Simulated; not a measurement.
# Al(100) + 1 ML C (hollow) / vacuum / Al(100): current against voltage, part 2 of 2

Does a monolayer on one electrode make the current depend on the sign of the bias? Case: Al(100) + 1 ML C (hollow) / vacuum / Al(100).

unnamed code; plane-wave DFT, PBE, PAW files; relaxation of a short slab with its outermost layers held (the session's first sound run).

So far. Step 2 (Relaxing the junction's middle): The largest force component on a free atom ends at 0.022 eV/Å, under the tolerance of 0.03, after 8 steps.

**3. The bias sweep**

Bulk layers are now laid under and over the relaxed middle, so that the leads repeat exactly. The density is solved on a 7×7 mesh with one point along the slab's normal, since vacuum closes the cell; the transmission takes a finer 14×14 mesh, because tunnelling weighs small parts of the zone. The current is taken at 300 K, and the energy step of 0.036 eV resolves that Fermi function; the density is filled with the wider smearing of 0.1 eV, which the coarser mesh needs. The outer part of each lead acts as a reservoir. Both signs of the bias are run because the two electrodes differ.

e

This step: plane-wave DFT, PBE, PAW files; density and current solved under bias between two reservoirs (Landauer), middle relaxed in a short slab, bulk layers laid on.

System of this step: Al(100) + 1 ML C (hollow) / vacuum / Al(100). The cell holds 26 atoms: 25 Al and 1 C. Its edges and angles: a = 2.862 Å, b = 2.862 Å, c = 66.252 Å, α = 90.0°, β = 90.0°, γ = 90.0°. It derives from Al. Regions: left lead, 14 atoms (13 Al and 1 C); right lead, 12 atoms (12 Al). Vacuum lies along c.

File input.yaml:

```yaml
crystal:
  lattice:
    - [2.862347037, 0.0, 0.0]
    - [0.0, 2.862347037, 0.0]
    - [0.0, 0.0, 66.2521477222]
  atoms:
    - { symbol: Al, position: [0.0, 0.0, 0.1056569521] }
    - { symbol: Al, position: [0.5, 0.5, 0.1362066787] }
    - { symbol: Al, position: [0.0, 0.0, 0.1667564053] }
    - { symbol: Al, position: [0.5, 0.5, 0.1973061319] }
    - { symbol: Al, position: [0.0, 0.0, 0.2278558585] }
    - { symbol: Al, position: [0.5, 0.5, 0.2584055852] }
    - { symbol: Al, position: [0.0, 0.0, 0.2889553118] }
    - { symbol: Al, position: [0.5, 0.5, 0.3195050384] }
    - { symbol: Al, position: [0.0, 0.0, 0.350054765] }
    - { symbol: Al, position: [0.5, 0.5, 0.3806044916] }
    - { symbol: Al, position: [0.0, 0.0, 0.4111542182] }
    - { symbol: Al, position: [0.5, 0.5, 0.4397494179] }
    - { symbol: Al, position: [0.0, 0.0, 0.4720493339] }
    - { symbol: C, position: [0.5, 0.5, 0.4700954361] }
    - { symbol: Al, position: [0.0, 0.0, 0.5571321096] }
    - { symbol: Al, position: [0.5, 0.5, 0.5888457818] }
    - { symbol: Al, position: [0.0, 0.0, 0.6193955084] }
    - { symbol: Al, position: [0.5, 0.5, 0.649945235] }
    - { symbol: Al, position: [0.0, 0.0, 0.6804949616] }
    - { symbol: Al, position: [0.5, 0.5, 0.7110446882] }
    - { symbol: Al, position: [0.0, 0.0, 0.7415944148] }
    - { symbol: Al, position: [0.5, 0.5, 0.7721441415] }
    - { symbol: Al, position: [0.0, 0.0, 0.8026938681] }
    - { symbol: Al, position: [0.5, 0.5, 0.8332435947] }
    - { symbol: Al, position: [0.0, 0.0, 0.8637933213] }
    - { symbol: Al, position: [0.5, 0.5, 0.8943430479] }
kpoints:
  mp_grid: { grid: [7, 7, 1] }
hamiltonian:
  xc: pbe
scf:
  occupations: { method: fermi_dirac, width: 0.1 }
  max_iter: 80
output:
  current_voltage:
    leads: [[4, 6], [20, 22]]
    bias: [0.5, -0.5, 1.0, -1.0]
    kmesh: [14, 14]
    de: 0.036
    electrode_ends: [13, 14]
  write_potential: true
  write_density: true
  volumetric_format: npy
  elf: true
```

Command:

```sh
dft run input.yaml --threads 8 --pin off --max-ram 14336MiB --backend cpu --events-out ev --progress --plain --runs-dir out
```

Numbers of over 12 decimals in the logs are rounded to 6 here.

Log:

```text
[...]
Crystal: 26 atoms, lattice volume = 542.806 Å³
Basis set: ecut = 420 eV, 10633 PW (Γ)
Bands: 66, of which v1, the nominal top of the filled ones, is band 40 counted from 1 (39 counted from 0)
Symmetry: 8 space group operations
[...]
k-points: 10 of 49
[...]
SCF iter   1: F=—  HF=-13686.385438 eV  |F-HF|=—  |Δ(HF+E_count)|=         —  Δρ=4.67e-3  dr2=4.33e1  ethr=1.77e-3  ⟨swp⟩=15.1  Hψ=5339  notcnv=0  defer=22
[...]
SCF iter   7: F=-13686.210752 eV  HF=-13686.210752 eV  |F-HF|=2.18e-8  |Δ(HF+E_count)|=   8.21e-9  Δρ=1.08e-6  dr2=3.27e-8  ethr=1.27e-10  ⟨swp⟩=32.1  Hψ=3917  notcnv=0
SCF 1 converged in 7 iterations: F = -13686.210752 eV  dr2 = 3.27e-8
[...]
bias +0 V, iteration  1: dr2 6.42e-2 eV, mean Fermi level 5.2458 eV
bias +0 V, iteration  2: dr2 1.12e-3 eV, mean Fermi level 5.2412 eV
bias +0 V, iteration  3: dr2 7.53e-5 eV, mean Fermi level 5.2406 eV
bias +0 V, iteration  4: dr2 4.43e-6 eV, mean Fermi level 5.2403 eV
bias +0 V, iteration  5: dr2 2.26e-7 eV, mean Fermi level 5.2401 eV
bias +0 V, iteration  6: dr2 1.09e-8 eV, mean Fermi level 5.2401 eV
bias +0.5 V, iteration  1: dr2 1.00e2 eV, mean Fermi level 5.2067 eV
bias +0.5 V, iteration  2: dr2 7.06e0 eV, mean Fermi level 5.2281 eV
bias +0.5 V, iteration  3: dr2 2.96e-2 eV, mean Fermi level 5.2361 eV
bias +0.5 V, iteration  4: dr2 1.07e-3 eV, mean Fermi level 5.2341 eV
bias +0.5 V, iteration  5: dr2 3.41e-5 eV, mean Fermi level 5.2344 eV
bias +0.5 V, iteration  6: dr2 2.72e-6 eV, mean Fermi level 5.2342 eV
bias +0.5 V, iteration  7: dr2 8.61e-7 eV, mean Fermi level 5.2343 eV
bias +0.5 V, iteration  8: dr2 9.07e-8 eV, mean Fermi level 5.2344 eV
bias -0.5 V, iteration  1: dr2 1.10e-3 eV, mean Fermi level 5.2447 eV
bias -0.5 V, iteration  2: dr2 4.12e-5 eV, mean Fermi level 5.2454 eV
bias -0.5 V, iteration  3: dr2 3.39e-6 eV, mean Fermi level 5.2454 eV
bias -0.5 V, iteration  4: dr2 6.34e-7 eV, mean Fermi level 5.2454 eV
bias -0.5 V, iteration  5: dr2 2.71e-8 eV, mean Fermi level 5.2454 eV
bias +1 V, iteration  1: dr2 4.13e-3 eV, mean Fermi level 5.2273 eV
bias +1 V, iteration  2: dr2 2.12e-4 eV, mean Fermi level 5.2294 eV
bias +1 V, iteration  3: dr2 4.80e-5 eV, mean Fermi level 5.2296 eV
bias +1 V, iteration  4: dr2 1.31e-6 eV, mean Fermi level 5.2299 eV
bias +1 V, iteration  5: dr2 1.27e-7 eV, mean Fermi level 5.2299 eV
bias +1 V, iteration  6: dr2 2.93e-8 eV, mean Fermi level 5.2299 eV
bias -1 V, iteration  1: dr2 4.39e-3 eV, mean Fermi level 5.2481 eV
bias -1 V, iteration  2: dr2 1.91e-4 eV, mean Fermi level 5.2512 eV
bias -1 V, iteration  3: dr2 2.26e-5 eV, mean Fermi level 5.2516 eV
bias -1 V, iteration  4: dr2 2.13e-6 eV, mean Fermi level 5.2519 eV
bias -1 V, iteration  5: dr2 1.34e-7 eV, mean Fermi level 5.2519 eV
bias -1 V, iteration  6: dr2 2.43e-8 eV, mean Fermi level 5.2520 eV
transmission: 134 of 1296 steps passed
transmission: 262 of 1296 steps passed
[...]
transmission: 1296 of 1296 steps passed
[...]
SCF converged after 7 iterations
Free energy (F): -13686.210752 eV
[...]
Internal energy: -13685.897636 eV  (E = F + TS)
E sigma→0 (E₀):  -13686.054194 eV
Entropy (-TS):   -0.313116 eV (-12.043 meV/atom)
Fermi energy:    5.254768 eV
[...]
--- Band table (eV; the first three rows and the last of 10) ---
  k-point 0: bands = [... 36 lower, 8.2387, 8.7368, 9.0632, 9.6084, 9.8027, 10.4190, 10.5032, 10.5391, ... 22 higher]
  k-point 1: bands = [... 36 lower, 7.0241, 7.0469, 7.1875, 7.2658, 7.5546, 7.5922, 7.6789, 8.0324, ... 22 higher]
  k-point 2: bands = [... 36 lower, 4.4185, 4.4949, 5.0123, 5.0778, 5.1836, 5.4927, 5.7528, 5.7753, ... 22 higher]
  k-point 9: bands = [... 36 lower, 4.3953, 4.4469, 4.5775, 4.7009, 5.0961, 5.0979, 5.1214, 5.1335, ... 22 higher]
--- Current–voltage curve ---
  leads      : [4, 6] from 7.00 to 27.24 and [20, 22] from 39.01 to 59.25 Å, reservoirs outside 19.88 and 46.37
  electrodes : end at 31.14 and 36.91 Å
  density    : 114 bands, filled at a thermal energy of 1.000e-1 eV; current at 300 K
  bias (V)   current (A)   every other point   every other energy   edges, levels   drop (V)   electrons moved   misfit (meV)   iterations
        +0      0.0000e0            0.0000e0             0.0000e0        0.0000e0     +0.000            0.00e0           29.9   6
      +0.5     4.1739e-7           4.6560e-7            4.2099e-7      2.0916e-10     +0.493           7.81e-3           29.6   8
      -0.5    -3.4377e-7          -3.2991e-7           -3.4378e-7      3.1118e-10     -0.494          -7.86e-3           32.3   5
        +1     7.8727e-7           9.6462e-7            7.8756e-7      1.4189e-10     +0.987           1.56e-2           31.0   6
        -1    -6.1128e-7          -5.9118e-7           -6.1131e-7      5.6587e-11     -0.989          -1.57e-2           34.5   6
  At 0 V the conductance is 7.2740e-7 S, 8.8783e12 S/m².
```

Wall time 4.4 min (8 threads of Arm Neoverse V1, shared host); peak memory 2.7 GiB.

This step gave:

* free energy: -13686.2108 eV
* energy at zero smearing: -13686.0542 eV
* Fermi energy: 5.255 eV
* conductance at 0 V: 8.88e12 S/m²
* conductance at 0 V per cell: 0.009388 G₀
* current at 0.5 V: 4.17e-7 A
* voltage drop at 0.5 V: 0.4930 V
* current at -0.5 V: -3.44e-7 A
* voltage drop at -0.5 V: -0.4942 V
* current at 1 V: 7.87e-7 A
* voltage drop at 1 V: 0.9868 V
* current at -1 V: -6.11e-7 A
* voltage drop at -1 V: -0.9890 V
* cell area: 8.193 Å²
* I/V at the lowest positive bias, per cell: 0.01077 G₀

Cell area 8.193 Å². Table of current through one cell, I by bias:

| bias (V) | current through one cell, I (μA) |
| --- | --- |
| -1.000 | -0.611 |
| -0.500 | -0.344 |
| 0.000 | 0 |
| 0.500 | 0.417 |
| 1.000 | 0.787 |

Curves for up to five of the biases; the window between the two Fermi levels is ±V/2. Table of transmission per spin, zone mean by energy, zero at the mean Fermi level; read off at these points:

| energy (eV) | 0 V | 0.5 V | -0.5 V | 1 V | -1 V |
| --- | --- | --- | --- | --- | --- |
| -0.792 | - | - | - | 0.00394 | 0.00136 |
| -0.720 | - | - | - | 0.00465 | 0.00161 |
| -0.648 | - | - | - | 0.00844 | 0.00207 |
| -0.540 | - | 0.00441 | 0.00363 | 0.00432 | 0.00282 |
| -0.468 | - | 0.00543 | 0.00429 | 0.00284 | 0.00307 |
| -0.396 | - | 0.00524 | 0.00540 | 0.00344 | 0.00359 |
| -0.324 | - | 0.00595 | 0.00626 | 0.00880 | 0.00418 |
| -0.252 | 0.00851 | 0.00676 | 0.00743 | 0.00595 | 0.00504 |
| -0.144 | 0.00741 | 0.00794 | 0.00751 | 0.00940 | 0.00647 |
| -0.072 | 0.00823 | 0.0123 | 0.00814 | 0.0111 | 0.00724 |
| 0.000 | 0.00942 | 0.00868 | 0.00918 | 0.0102 | 0.00795 |
| 0.072 | 0.0106 | 0.0111 | 0.00884 | 0.0102 | 0.00849 |
| 0.144 | 0.0128 | 0.0134 | 0.00972 | 0.0110 | 0.00924 |
| 0.252 | 0.0134 | 0.0145 | 0.0113 | 0.0120 | 0.0101 |
| 0.324 | - | 0.0152 | 0.0127 | 0.0136 | 0.0107 |
| 0.396 | - | 0.0173 | 0.0164 | 0.0149 | 0.0118 |
| 0.468 | - | 0.0199 | 0.0151 | 0.0166 | 0.0128 |
| 0.540 | - | 0.0212 | 0.0182 | 0.0197 | 0.0147 |
| 0.648 | - | - | - | 0.0229 | 0.0177 |
| 0.720 | - | - | - | 0.0231 | 0.0188 |
| 0.792 | - | - | - | 0.0245 | 0.0220 |

The open channels of the leads at 0 V, zone mean by energy, zero at the Fermi level:

| energy (eV) | channels left | channels right |
| --- | --- | --- |
| -0.288 | 1.62 | 1.62 |
| -0.252 | 1.54 | 1.54 |
| -0.216 | 1.56 | 1.56 |
| -0.180 | 1.56 | 1.60 |
| -0.144 | 1.60 | 1.60 |
| -0.108 | 1.62 | 1.62 |
| -0.072 | 1.66 | 1.66 |
| -0.036 | 1.64 | 1.66 |
| 0.000 | 1.70 | 1.62 |
| 0.036 | 1.62 | 1.62 |
| 0.072 | 1.62 | 1.62 |
| 0.108 | 1.70 | 1.70 |
| 0.144 | 1.68 | 1.68 |
| 0.180 | 1.67 | 1.67 |
| 0.216 | 1.67 | 1.63 |
| 0.252 | 1.63 | 1.63 |
| 0.288 | 1.63 | 1.63 |

Hartree potential energy less that at 0 V, planar mean against z:

| z (Å) | 0.5 V (eV) | -0.5 V (eV) | 1 V (eV) | -1 V (eV) |
| --- | --- | --- | --- | --- |
| 0.0 | -0.00954 | 0.00273 | -0.0265 | -0.00401 |
| 2.5 | 0.109 | -0.117 | 0.216 | -0.247 |
| 5.0 | 0.221 | -0.224 | 0.444 | -0.458 |
| 7.5 | 0.244 | -0.240 | 0.489 | -0.478 |
| 10.0 | 0.244 | -0.243 | 0.488 | -0.483 |
| 12.5 | 0.243 | -0.248 | 0.488 | -0.495 |
| 15.0 | 0.243 | -0.244 | 0.488 | -0.487 |
| 17.5 | 0.242 | -0.236 | 0.486 | -0.471 |
| 20.0 | 0.243 | -0.240 | 0.487 | -0.479 |
| 22.5 | 0.243 | -0.243 | 0.487 | -0.486 |
| 25.0 | 0.243 | -0.244 | 0.487 | -0.487 |
| 27.5 | 0.243 | -0.243 | 0.487 | -0.486 |
| 30.0 | 0.240 | -0.240 | 0.480 | -0.479 |
| 32.5 | 0.203 | -0.201 | 0.408 | -0.396 |
| 35.0 | -0.175 | 0.182 | -0.349 | 0.373 |
| 37.5 | -0.254 | 0.254 | -0.506 | 0.509 |
| 40.0 | -0.254 | 0.254 | -0.507 | 0.510 |
| 42.5 | -0.254 | 0.255 | -0.507 | 0.510 |
| 45.0 | -0.252 | 0.255 | -0.504 | 0.511 |
| 47.5 | -0.246 | 0.254 | -0.492 | 0.510 |
| 50.0 | -0.253 | 0.255 | -0.504 | 0.511 |
| 52.5 | -0.258 | 0.255 | -0.514 | 0.512 |
| 55.0 | -0.258 | 0.255 | -0.515 | 0.512 |
| 57.5 | -0.256 | 0.255 | -0.509 | 0.512 |
| 60.0 | -0.255 | 0.256 | -0.510 | 0.513 |
| 62.5 | -0.184 | 0.181 | -0.383 | 0.360 |
| 65.0 | -0.0692 | 0.0626 | -0.148 | 0.118 |

Electrostatic potential energy in the ca plane at fractional y = 0.500, with atoms of Al and C within 0.2 Å of it. With pseudopotentials it is smooth inside the atoms' cores, unlike the true potential.

Values in eV, 5 rows by 16 columns, each cell a mean:
```
  5   5   4  -1   5   5   3   0   5   5   8   9   9   8   6   6
  2   7  -4 -10   2   6  -6  -9  -3  -7   8   9   9   9   8   6
  0   7  -6  -5   0   6  -6  -5  -8 -11   8   9   9   9   8   5
  3   6  -2 -10   3   6  -3  -9   1  -2   8   9   9   9   7   6
  6   5   5   3   6   4   5   3   6   5   8   9   9   8   5   6
```
Columns run along c (16.0 Å, from fractional 0.33 to 0.58 of the cell; values clipped at the 3rd and 97th percentile), rows up along a (2.9 Å). Atoms in or near the plane, at fractional coordinates: Al at (0.38, 0.50), Al at (0.44, 0.50), C at (0.47, 0.50).

Valence density in the ca plane at fractional y = 0.500, with atoms of Al and C within 0.2 Å of it. It is the smooth field of the valence electrons, not physical close to the nuclei.

Ten steps, logarithmic in the rise over the least value, from '0' (0.0 e/Å³) to '9' (1.8 e/Å³), each cell a mean:
```
55555555555555555555555566653210000012345555
55555555555555555555556678764210000012344455
55444555444554445554456899874210000012334445
55444454334554445543357899975310000012233445
55444454334554445543357899975210000012233445
55444555445554455554456789864210000012344445
55555555555555555555555667653210000012345555
55555555555555555555544556543210000012445555
```
Columns run along c (16.0 Å, from fractional 0.33 to 0.58 of the cell), rows up along a (2.9 Å). Atoms in or near the plane, at fractional coordinates: Al at (0.38, 0.50), Al at (0.44, 0.50), C at (0.47, 0.50).

ELF in the ca plane at fractional y = 0.500, with atoms of Al and C within 0.2 Å of it. It is the smooth field of the valence electrons, not physical close to the nuclei.

Ten even steps from '0' (0.00) to '9' (0.80), each cell a mean:
```
77777777777777777887533345543100000135789877
76655677657765556875346789985310000124566666
66434564113664346630048987997410000012344446
55323452121553235401049941797410000001222235
55433562111653335510049964897410000011233345
76545676335765456752257899996310000013455556
77666677777776667887544578764210000135788766
77777777777777777887532223332100000136899877
```
Columns run along c (16.0 Å, from fractional 0.33 to 0.58 of the cell), rows up along a (2.9 Å). Atoms in or near the plane, at fractional coordinates: Al at (0.38, 0.50), Al at (0.44, 0.50), C at (0.47, 0.50).

The biased cycles converged, and the potential of a lead differs from one period to the next by at most 35 meV, within some hundredths of an eV as wanted.

By hand: at 1 V the transmission averages 0.0100 per spin between −V/2 and V/2, so I ≈ G0 T V = 7.748×10⁻⁵ S × 0.0100 × 1 V = 7.8e-7 A, against 7.9e-7 A from the program's sum.

**4. Differences of the sweep**

s

This step: plane-wave DFT, PBE, PAW files; density and current solved under bias between two reservoirs (Landauer), differences of the sweep.

The dI/dV by differences by bias:

| bias (V) | dI/dV by differences (G0 a cell) |
| --- | --- |
| -0.750 | 0.00691 |
| -0.250 | 0.00887 |
| 0.250 | 0.0108 |
| 0.750 | 0.00955 |

Rectification, by row:

| \|V\| (V) | I(+V) / \|I(-V)\| |
| --- | --- |
| 0.5 | 1.214 |
| 1 | 1.288 |

**5. Summary of results**

```yaml
conductance_at_0_v: 8.9e12 S/m²
current_density_at_minus_1_v: -7.46e12 A/m²
current_density_at_minus_0p5_v: -4.20e12 A/m²
current_density_at_0p5_v: 5.09e12 A/m²
current_density_at_1_v: 9.61e12 A/m²
voltage_drop_at_1_v: 0.987 V
```

In words: The junction passes 9.6e12 A/m² at 1 V and has a conductance of 8.9e12 S/m² at 0 V. With 0.0094 G0 per surface cell the junction is in the tunnelling regime. 98.7 % of the bias falls between the cuts in the two leads at 1 V, the rest at the reservoirs. From 0.5 to 1 V in size, I/V changes by a factor of 0.94 on the positive branch (near linear) and 0.89 on the negative one (near linear). At ±1 V the current is 1.3 times larger when the lower lead has the higher Fermi level, and the half mesh gives the same sense (1.6). On every other k-point the current differs by up to 23 % (at 1 V), so the mesh isn't converged. After relaxation the C layer stands -0.13 Å over the lower face and 5.8 Å under the upper one. A full monolayer in a 1×1 cell is an idealisation; many of these adsorbates order at lower coverage.

[Logs are printed without paths, hosts, clocks, repeated set-up lines and the standing remarks that a program may print on its own settings, such as how far it seeks lower states.]

[Hosts, paths, dates, database ids (printed as entryN), source tags and the programs' standing remarks are cut or masked in the printed files.]
